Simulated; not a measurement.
**SnSe2/SnSe2 (1T bilayer): band edges against the vacuum level**

How far do hybrids and GW move each band edge of SnSe2/SnSe2 (1T bilayer) on an absolute scale?

Main program and level: unnamed code; density functionals and G0W0, plane waves, PAW, Coulomb interaction cut off across the vacuum.

### 1. The starting structure

The cell holds 6 atoms: 2 Sn and 4 Se. Its edges and angles: a = 3.824 Å, b = 3.824 Å, c = 43.500 Å, α = 90.0°, β = 90.0°, γ = 120.0°. Regions: layer 1 (SnSe2), 3 atoms (1 Sn and 2 Se); layer 2 (SnSe2), 3 atoms (1 Sn and 2 Se). Vacuum lies along c.

The structure was relaxed with PBE-D3(BJ). In the band run's own cell and settings the largest force is 0.09 eV/Å. The runs that relaxed it are not among those shown. The Coulomb interaction is cut off across the vacuum.

### 2. PBE, 6×6×1 mesh

The cheap functional maps the bands first; the places of the edges decide which points the dearer methods must see.

This step: DFT, PBE, plane waves, PAW; PAW set soft_1.

input.yaml reads:

```yaml
crystal:
  lattice:
    - [3.8236047219, 0.0, 0.0]
    - [-1.9118023609, 3.3113388232, 0.0]
    - [0.0, 0.0, 43.5]
  atoms:
    - { symbol: Sn, position: [0.0, 0.0, 0.4203222531] }
    - { symbol: Se, position: [0.3333333333, 0.6666666667, 0.4571002177] }
    - { symbol: Se, position: [0.6666666667, 0.3333333333, 0.3835456328] }
    - { symbol: Sn, position: [0.0, 0.0, 0.5796777469] }
    - { symbol: Se, position: [0.6666666667, 0.3333333333, 0.6164543672] }
    - { symbol: Se, position: [0.3333333333, 0.6666666667, 0.5428997823] }
  periodic: [true, true, false]
kpoints:
  mp_grid: { grid: [6, 6, 1] }
  band_path:
    path:
      - [0, 0, 0]
      - [0.5, 0, 0]
      - [0.3333333333333, 0.3333333333333, 0]
      - [0, 0, 0]
    npoints: 10
hamiltonian:
  xc: pbe
  pseudopotentials: { kind: paw, paw: { folder: soft_1 } }
scf:
  occupations: { method: fermi_dirac, width: 0.02 }
  n_extra_bands: 6
output:
  eigenvalues: true
  forces: true
  stress: true
  write_density: true
  write_potential: true
  elf: true
  volumetric_format: npy
```

On the command line:

```sh
dft run input.yaml --threads 4 --pin off --max-ram 17510MiB --backend cpu --events-out ev --progress --plain --runs-dir out
```

Numbers of over 12 decimals in the logs are rounded to 6 here.

Log:

```text
scf.n_extra_bands = 6 over 46 filled bands (N_el = 92.0): the run solves 52 bands
Engine: dft, x86_64-unknown-linux-gnu
Pseudopotentials: kind: paw
Pseudopotential: Sn, paw, valence charge 14, recommended cutoff 420 eV (normal), soft_1/Sn.paw
Pseudopotential: Se, paw, valence charge 16, recommended cutoff 420 eV (normal), soft_1/Se.paw
Functional definition: PBE
  parameter kappa = 0.804
  parameter beta = 0.066725
  exchange = pbe_x(kappa = kappa, mu = beta*pi^2/3)
  correlation = pbe_c(beta = beta)
Crystal: 6 atoms, lattice volume = 550.764 Å³
Basis set: ecut = 420 eV, 10753 PW (Γ), exchange–correlation on 54×54×600 points (8 copies of the dense FFT grid, shifted against one another)
Bands: 52, of which v1, the nominal top of the filled ones, is band 46 counted from 1 (45 counted from 0)
Symmetry: 12 space group operations
Space group: P-6m2 (ITA 187), of the structure as read, at distance tolerance 8.2e-5 Å
k-points: 7 of 36 (time reversal used)
Non-local potential: Sn, projectors of the file, l = 0: 2, l = 1: 2, l = 2: 2, l = 3: 1
Non-local potential: Se, projectors of the file, l = 0: 2, l = 1: 2, l = 2: 3, l = 3: 1
PAW form: soft (Blöchl's): semilocal exchange-correlation on the pseudo side does not see the compensation charge
PAW one-centre angular grid: Sn, 590 points (default); XC on 64 Gauss nodes
PAW one-centre angular grid: Se, 590 points (default); XC on 64 Gauss nodes
Initial density: superposition of atomic densities (neutral atoms: chi_scale 0, normalization atom)
Initial wavefunctions: pseudopotential atomic-orbital guess
Functional: x = pbe(κ = 0.804, μ = 0.219515), c = pbe(β = 0.066725)
iter 1 solved again at ethr=2.25e-3 eV; its pass at ethr=3.10e-3 eV (dr2=2.07e0 eV) is discarded
SCF iter   1: F=—  HF=-33927.464652 eV  |F-HF|=—  |Δ(HF+E_count)|=         —  Δρ=1.59e-2  dr2=2.08e0  ethr=2.25e-3  ⟨swp⟩=1.4  Hψ=2380  notcnv=0
preconditioner: auto → Resta (q_TF=auto, 2.025 Å⁻¹)  ε∞=1.6  [insulator: Δε(μ)=0.953 eV  Ē_g=14.672 eV  σ=0.020 eV  W_gap=1.00  n_scr=82 (ndim 8)  ℏωp=11.4 eV  f_vac=0.687  D(μ)=0.00/eV (n_scr^D=0)  ε∞_Penn≈1.6  vacuum switching on, ρ_ref=1.6e-2 e/Å³]
SCF iter   2: F=—  HF=-33926.931950 eV  |F-HF|=—  |Δ(HF+E_count)|=   5.33e-1  Δρ=6.95e-3  dr2=2.79e-1  ethr=2.25e-3  ⟨swp⟩=4.1  Hψ=668  notcnv=0
SCF iter   3: F=—  HF=-33926.900790 eV  |F-HF|=—  |Δ(HF+E_count)|=   3.12e-2  Δρ=3.58e-3  dr2=6.34e-2  ethr=3.03e-4  ⟨swp⟩=3.9  Hψ=665  notcnv=0  defer=10
SCF iter   4: F=—  HF=-33926.901319 eV  |F-HF|=—  |Δ(HF+E_count)|=   5.29e-4  Δρ=1.07e-3  dr2=3.55e-2  ethr=6.89e-5  ⟨swp⟩=4.0  Hψ=592  notcnv=0  defer=10
SCF iter   5: F=—  HF=-33926.903615 eV  |F-HF|=—  |Δ(HF+E_count)|=   2.30e-3  Δρ=9.52e-4  dr2=5.32e-2  ethr=3.86e-5  ⟨swp⟩=4.0  Hψ=563  notcnv=0  defer=10
SCF iter   6: F=—  HF=-33926.899228 eV  |F-HF|=—  |Δ(HF+E_count)|=   4.39e-3  Δρ=3.57e-4  dr2=5.90e-3  ethr=3.86e-5  ⟨swp⟩=3.1  Hψ=499  notcnv=0  defer=10
SCF iter   7: F=—  HF=-33926.898640 eV  |F-HF|=—  |Δ(HF+E_count)|=   5.87e-4  Δρ=9.94e-5  dr2=4.45e-4  ethr=6.42e-6  ⟨swp⟩=2.4  Hψ=512  notcnv=0  defer=10
SCF iter   8: F=—  HF=-33926.898625 eV  |F-HF|=—  |Δ(HF+E_count)|=   1.50e-5  Δρ=1.81e-5  dr2=1.84e-6  ethr=4.84e-7  ⟨swp⟩=2.9  Hψ=500  notcnv=0  defer=10
SCF iter   9: F=—  HF=-33926.898597 eV  |F-HF|=—  |Δ(HF+E_count)|=   2.88e-5  Δρ=1.09e-5  dr2=5.58e-7  ethr=2.00e-9  ⟨swp⟩=3.3  Hψ=836  notcnv=0  defer=10
SCF iter  10: F=—  HF=-33926.898597 eV  |F-HF|=—  |Δ(HF+E_count)|=   1.74e-8  Δρ=4.85e-6  dr2=2.13e-7  ethr=6.06e-10  ⟨swp⟩=3.0  Hψ=763  notcnv=0  defer=10
SCF iter  11: F=-33926.898596 eV  HF=-33926.898596 eV  |F-HF|=3.90e-8  |Δ(HF+E_count)|=   8.47e-8  Δρ=2.22e-6  dr2=3.70e-8  ethr=1.09e-10  ⟨swp⟩=22.3  Hψ=3444  notcnv=0
SCF 1 converged in 11 iterations: F = -33926.898596 eV  dr2 = 3.70e-8
[...]
NSCF: frozen V_eff on 31 k-points
SCF converged after 11 iterations
Free energy (F): -33926.898596 eV
Harris-Foulkes:  -33926.898596 eV  (|F-HF|=3.90e-8)
Internal energy: -33926.898596 eV  (E = F + TS)
E sigma→0 (E₀):  -33926.898596 eV
Entropy (-TS):   -0.000000 eV (-0.000 meV/atom)
Fermi energy:    -5.627624 eV
--- Per-component energies (eV) ---
  E_band       = -2998.165623
  E_kinetic    = 778.887150
  E_local      = -411581.143961  (includes V_loc(G=0)·N_el)
  E_nonlocal   = -1127.318670
  E_hartree    = 205428.735161
  E_xc         = -590.334185
  E_vxc        = -519.862956  (∫ρ·V_xc dr)
  E_paw        = -17263.548732  (= ΣΔE_a)
  E_vpaw       = -1406.226887  (= ΣTr[D̂ρ^β])
  E_aug_tail   = -0.000936  (compensation charges beyond the density's cutoff)
  E_ewald      = 190427.825577
  E_smearing   = -0.000000  (= −TS)
  E_closure    = -0.000000  (closes the sum)
  Σ components = -33926.898596   (vs F -33926.898596, Δ=0.00e0)
--- Forces (eV/Å), atoms counted from 1 ---
  atom   1  Sn    -0.00000000    -0.00000000    -0.02967212
  atom   2  Se    -0.00000000    -0.00000000     0.00235139
  atom   3  Se     0.00000000     0.00000000    -0.09281157
  atom   4  Sn    -0.00000000    -0.00000000     0.02967212
  atom   5  Se     0.00000000     0.00000000     0.09281157
  atom   6  Se    -0.00000000    -0.00000000    -0.00235139
  max |Σ_I F_I| component: 8.67e-18 eV/Å
--- 2D stress c σ (N/m, compression-positive) ---
        2.260369       0.000000       0.000000
        0.000000       2.260369       0.000000
        0.000000       0.000000       0.000000
  P = ½ c Tr σ = 2.2604 N/m
--- Band table (eV; the first three rows and the last of 7) ---
  k-point 0: bands = [... 42 lower, -6.0595, -6.0595, -6.0166, -6.0166, -4.5642, -4.0446, -2.8748, -2.8005, ... 2 higher]
  k-point 1: bands = [... 42 lower, -7.0692, -6.6222, -6.0065, -5.9537, -3.8202, -3.6045, -2.1968, -1.9181, ... 2 higher]
  k-point 2: bands = [... 42 lower, -6.9902, -6.4659, -6.2243, -6.1624, -4.7688, -4.5901, -1.9461, -1.5927, ... 2 higher]
  k-point 6: bands = [... 42 lower, -7.1625, -6.9102, -6.8036, -6.5578, -4.3085, -4.0708, -1.0411, -1.0198, ... 2 higher]
```

It took 9.6 s on 4 threads of AMD EPYC 9R14 (Zen 4), shared host; peak memory 1.5 GiB.

Numbers from this step:

```yaml
filled_bands: 46
gap: 0.6261 eV
valence_top_at: k = (0.100, 0.000, 0.000)
conduction_bottom_at: M
least_direct_gap: 0.9677 eV
cell_height: 43.5 Å
thickness_between_outer_atoms: 10.13 Å
ionisation_potential_top_face: 5.943 eV
electron_affinity_top_face: 5.317 eV
```

The gap is indirect, with the least direct gap 0.34 eV higher.

Planar mean of the electrostatic potential energy against height above the sheet's middle:

height above the sheet's middle (Å), planar mean of the electrostatic potential energy (eV) and a bar from the least value:
```
       -9        0.0 ##############################
       -8        0.0 ##############################
       -7       -0.1 ##############################
       -6       -2.7 #######################
       -5       -6.9 ############
       -4      -11.2 
       -3      -11.2 
       -2       -7.2 ###########
       -1       -3.3 #####################
        0       -0.4 #############################
        1       -3.3 #####################
        2       -7.2 ###########
        3      -11.2 
        4      -11.2 
        5       -6.9 ############
        6       -2.7 #######################
        7       -0.1 ##############################
        8        0.0 ##############################
        9        0.0 ##############################
```

### 3. HSE06, 6×6×1 mesh

HSE06 mixes in a quarter of exact exchange at short range. Exchange couples all pairs of k points, which makes a full band path dear, so levels are read on the mesh and at chosen points.

This step: DFT, HSE06, plane waves, PAW; PAW set soft_1.

Changes to input.yaml since step 2:

```diff
@@ -17,12 +17,12 @@
     path:
-      - [0, 0, 0]
-      - [0.5, 0, 0]
-      - [0.3333333333333, 0.3333333333333, 0]
-      - [0, 0, 0]
-    npoints: 10
+      - [0.0, 0.0, 0.0]
+      - [0.5, 0.0, 0.0]
+      - [0.3333333333, 0.3333333333, 0.0]
+      - [0.1, 0.0, 0.0]
+    npoints: 1
 hamiltonian:
-  xc: pbe
+  xc: hse06
   pseudopotentials: { kind: paw, paw: { folder: soft_1 } }
 scf:
-  occupations: { method: fermi_dirac, width: 0.02 }
+  occupations: { method: fixed }
   n_extra_bands: 6
@@ -30,7 +30 @@
   eigenvalues: true
-  forces: true
-  stress: true
-  write_density: true
-  write_potential: true
-  elf: true
-  volumetric_format: npy
```

Log:

```text
[...]
davidson cushion auto → on  (no smearing: the cushion is to keep the highest requested band from converging to the state above it; pin scf.eigensolver.cushion to override)
Crystal: 6 atoms, lattice volume = 550.764 Å³
Basis set: ecut = 420 eV, 10753 PW (Γ)
Bands: 52, of which v1, the nominal top of the filled ones, is band 46 counted from 1 (45 counted from 0)
Symmetry: 12 space group operations
[...]
k-points: 7 of 36 (time reversal used)
[...]
SCF iter   8: F=-33926.903994 eV  HF=-33926.903992 eV  |F-HF|=1.39e-6  |Δ(HF+E_count)|=   1.27e-5  Δρ=3.01e-5  dr2=2.32e-6  ethr=1.32e-7  ⟨swp⟩=3.9  Hψ=933  notcnv=0
SCF 1 stopped early in 8 iterations: F = -33926.903994 eV  dr2 = 2.32e-6
[...]
NSCF: frozen V_eff on 4 k-points
hybrid SCF converged: 2 outer / 9 inner (+8 warm-up), last move |dexx| = 3.66e-6 eV, tail = 2.57e-7 eV
Stability not checked: this state was not tested for a lower state beside it, because the functional holds exact exchange (a hybrid, or Hartree-Fock), whose exchange loop this test does not read (fock_operator; see scf.lower_state_search)
Free energy (F): -33941.136830 eV
Frozen-core exchange: fock
[...]
Internal energy: -33941.136830 eV  (E = F + TS)
E sigma→0 (E₀):  -33941.136830 eV
Fermi energy:    -6.495285 eV
[...]
--- Band table (eV; the first three rows and the last of 7) ---
  k-point 0: bands = [... 42 lower, -6.6076, -6.6076, -6.5622, -6.5622, -4.3681, -3.8282, -2.6099, -2.5305, ... 2 higher]
  k-point 1: bands = [... 42 lower, -7.7307, -7.2546, -6.5509, -6.4953, -3.6051, -3.3757, -1.9048, -1.5982, ... 2 higher]
  k-point 2: bands = [... 42 lower, -7.6577, -7.0898, -6.7907, -6.7256, -4.6352, -4.4433, -1.6379, -1.2621, ... 2 higher]
  k-point 6: bands = [... 42 lower, -7.8317, -7.5570, -7.4482, -7.1702, -4.1246, -3.8612, -0.7040, -0.6520, ... 2 higher]
  the weakly bound empty levels are not read free of the cell's end (exact_exchange)
```

It took 2.8 min on 4 threads; peak memory 9.2 GiB; 10 min of CPU time.

This step gave:

| Item | Value |
| --- | --- |
| gap | 1.251 eV |
| valence top at | k = (0.100, 0.000, 0.000) |
| conduction bottom at | M |
| least direct gap | 1.629 eV |
| cell height | 43.5 Å |
| thickness between outer atoms | 10.13 Å |
| ionisation potential (top face) | 6.485 eV |
| electron affinity (top face) | 5.233 eV |
| exact-exchange fraction | 0.25 |

The gap stands +0.63 eV against PBE.

### 4. G0W0@PBE, 374 bands, 6×6×1 mesh

G0W0 replaces the xc potential by the self-energy, built once from these orbitals. Only a window of levels is corrected, while the sums run over the empty bands that the input names. This step takes PAW set soft_1 files.

This step: G0W0 on PBE, plane waves, PAW; PAW set soft_1.

Changes to input.yaml since step 3:

```diff
@@ -15,11 +15,4 @@
   mp_grid: { grid: [6, 6, 1] }
-  band_path:
-    path:
-      - [0.0, 0.0, 0.0]
-      - [0.5, 0.0, 0.0]
-      - [0.3333333333, 0.3333333333, 0.0]
-      - [0.1, 0.0, 0.0]
-    npoints: 1
 hamiltonian:
-  xc: hse06
+  xc: pbe
   pseudopotentials: { kind: paw, paw: { folder: soft_1 } }
@@ -27,4 +20,7 @@
   occupations: { method: fixed }
-  n_extra_bands: 6
-output:
-  eigenvalues: true
+gw:
+  n_empty_bands: 328
+  ecut_chi: 41
+  qp_bands: [v2, c2]
+  qp_kpoints: band_edges
+  screening: { model: contour_deformation }
```

Log:

```text
[...]
Crystal: 6 atoms, lattice volume = 550.764 Å³
Basis set: ecut = 420 eV, 10753 PW (Γ)
Bands: 56, of which v1, the nominal top of the filled ones, is band 46 counted from 1 (45 counted from 0)
Symmetry: 12 space group operations
[...]
k-points: 7 of 36 (time reversal used)
[...]
1    48     -3.6043   -11.8143    -2.9066   -15.5369  0.7345    -2.7638    -2.7883  root
[...]
5    45     -6.7111   -16.9165     2.2748   -14.3945  0.7044    -6.9611    -6.9582  root
     5    46     -6.3308   -17.2014     2.1175   -14.8913  0.7184    -6.5248    -6.5234  root
     5    47     -4.4354   -11.2094    -2.6251   -14.5517  0.7421    -3.7016    -3.7182  root
     5    48     -4.2114   -11.5736    -2.7095   -15.0493  0.7367    -3.4234    -3.4451  root
[key lines of the parts left out:]
SCF converged after 11 iterations
Free energy (F): -33926.898542 eV
Fermi energy:    -5.953541 eV
```

Wall time 2.9 min (4 threads); peak memory 4.8 GiB; 11 min of CPU time.

Numbers from this step:

* bands summed: 374
* plane waves in the screening matrix: 267
* G0W0 gap on the mesh: 1.364 eV
* k of the valence top: 0, 0.1667, 0
* k of the conduction bottom: 0, -0.5, 0
* starting gap on the mesh: 0.6366 eV
* least direct G0W0 gap on the computed points: 1.744 eV

The gap on the mesh goes from 0.64 eV to 1.36 eV, a correction of +0.73 eV. Between the two edge states, bare exchange in place of the xc potential would open the gap by 5.04 eV, and correlation takes back 4.31 eV.

### 5. G0W0@PBE, 858 bands, 6×6×1 mesh

Bands and screening cutoff are moved together, since each hides the error of the other.

Changes to input.yaml since step 4:

```diff
@@ -20,5 +20,6 @@
   occupations: { method: fixed }
+  convergence: { dr2_threshold: 1.0e-10 }
 gw:
-  n_empty_bands: 328
-  ecut_chi: 41
+  n_empty_bands: 812
+  ecut_chi: 75.0
   qp_bands: [v2, c2]
```

Log:

```text
[...]
Crystal: 6 atoms, lattice volume = 550.764 Å³
Basis set: ecut = 420 eV, 10753 PW (Γ)
Bands: 56, of which v1, the nominal top of the filled ones, is band 46 counted from 1 (45 counted from 0)
Symmetry: 12 space group operations
[...]
k-points: 7 of 36 (time reversal used)
[...]
1    48     -3.6043   -11.8143    -3.2200   -15.5369  0.7299    -3.0934    -3.1018  root
[...]
5    45     -6.7111   -16.9165     2.0273   -14.3945  0.6992    -7.2178    -7.2058  root
     5    46     -6.3308   -17.2014     1.8445   -14.8913  0.7129    -6.8054    -6.7963  root
     5    47     -4.4354   -11.2094    -2.9146   -14.5517  0.7376    -4.0026    -4.0077  root
     5    48     -4.2114   -11.5736    -3.0099   -15.0494  0.7320    -3.7388    -3.7456  root
[key lines of the parts left out:]
SCF converged after 13 iterations
Free energy (F): -33926.898542 eV
Fermi energy:    -5.953554 eV
```

Elapsed: 18 min, on 4 threads; peak memory 14 GiB; 71 min of CPU time.

Numbers from this step:

| Property | Result |
| --- | --- |
| bands summed | 858 |
| plane waves in the screening matrix | 823 |
| G0W0 gap on the mesh | 1.399 eV |
| k of the valence top | 0, 0.1667, 0 |
| k of the conduction bottom | 0, -0.5, 0 |
| starting gap on the mesh | 0.6366 eV |
| least direct G0W0 gap on the computed points | 1.758 eV |

Against the run with 6×6×1 mesh, 328 empty bands, screening to 41 eV, PAW set soft_1 files, the gap moves by +0.03 eV.

### 6. Edges on one scale

Energies in eV below the vacuum level of the top face. Times are wall times on 4 threads of AMD EPYC 9R14 (Zen 4), shared host, good to a factor of about two.

```csv
level,mesh,ionisation potential,electron affinity,difference,time
PBE,6×6×1,5.94,5.32,0.63,9.6 s
HSE06,6×6×1,6.48,5.23,1.25,2.8 min
"G0W0@PBE, 374 bands",6×6×1,6.07,4.70,1.36,2.9 min
"G0W0@PBE, 858 bands",6×6×1,6.36,4.96,1.40,18 min
```

### 7. What came out

```json
{"PBE": "IP 5.94 eV, EA 5.32 eV", "HSE06": "IP 6.48 eV, EA 5.23 eV", "G0W0@PBE, 858 bands (short of the band limit)": "IP 6.36 eV, EA 4.96 eV", "estimated G0W0 limit": "IP 6.59 eV, EA 5.17 eV", "known limits": "not at the basis limit; coarse mesh for a sheet; no spin-orbit coupling"}
```

What this shows: From 374 to 858 bands the ionisation potential grows by +0.29 eV while the gap changes by +0.03 eV. A line in one over the bands estimates limits of 6.59 eV and 5.17 eV. Absolute G0W0 levels, the valence edge above all, usually converge more slowly with bands than the gap, and all values hold for this one mesh. The mesh in the plane is coarse for a sheet; gap and any exciton binding can still move on denser ones. The many-body steps are scalar-relativistic: spin-orbit coupling is not in them.

[Paths, hosts, dates, memory and timing lines, banners, echoed tables and standing remarks are left out of the program output.]

[Logs are printed without paths, hosts, clocks, repeated set-up lines and the standing remarks that a program may print on its own settings, such as how far it seeks lower states.]

[Runs of the session that timed out or met a known fault of the program may be left out.]

[Cells called generated may have been cut or substituted from an entry of the Crystallography Open Database or the Materials Project.]

[Hosts, paths, dates, database ids (printed as entryN), source tags and the programs' standing remarks are cut or masked in the printed files.]
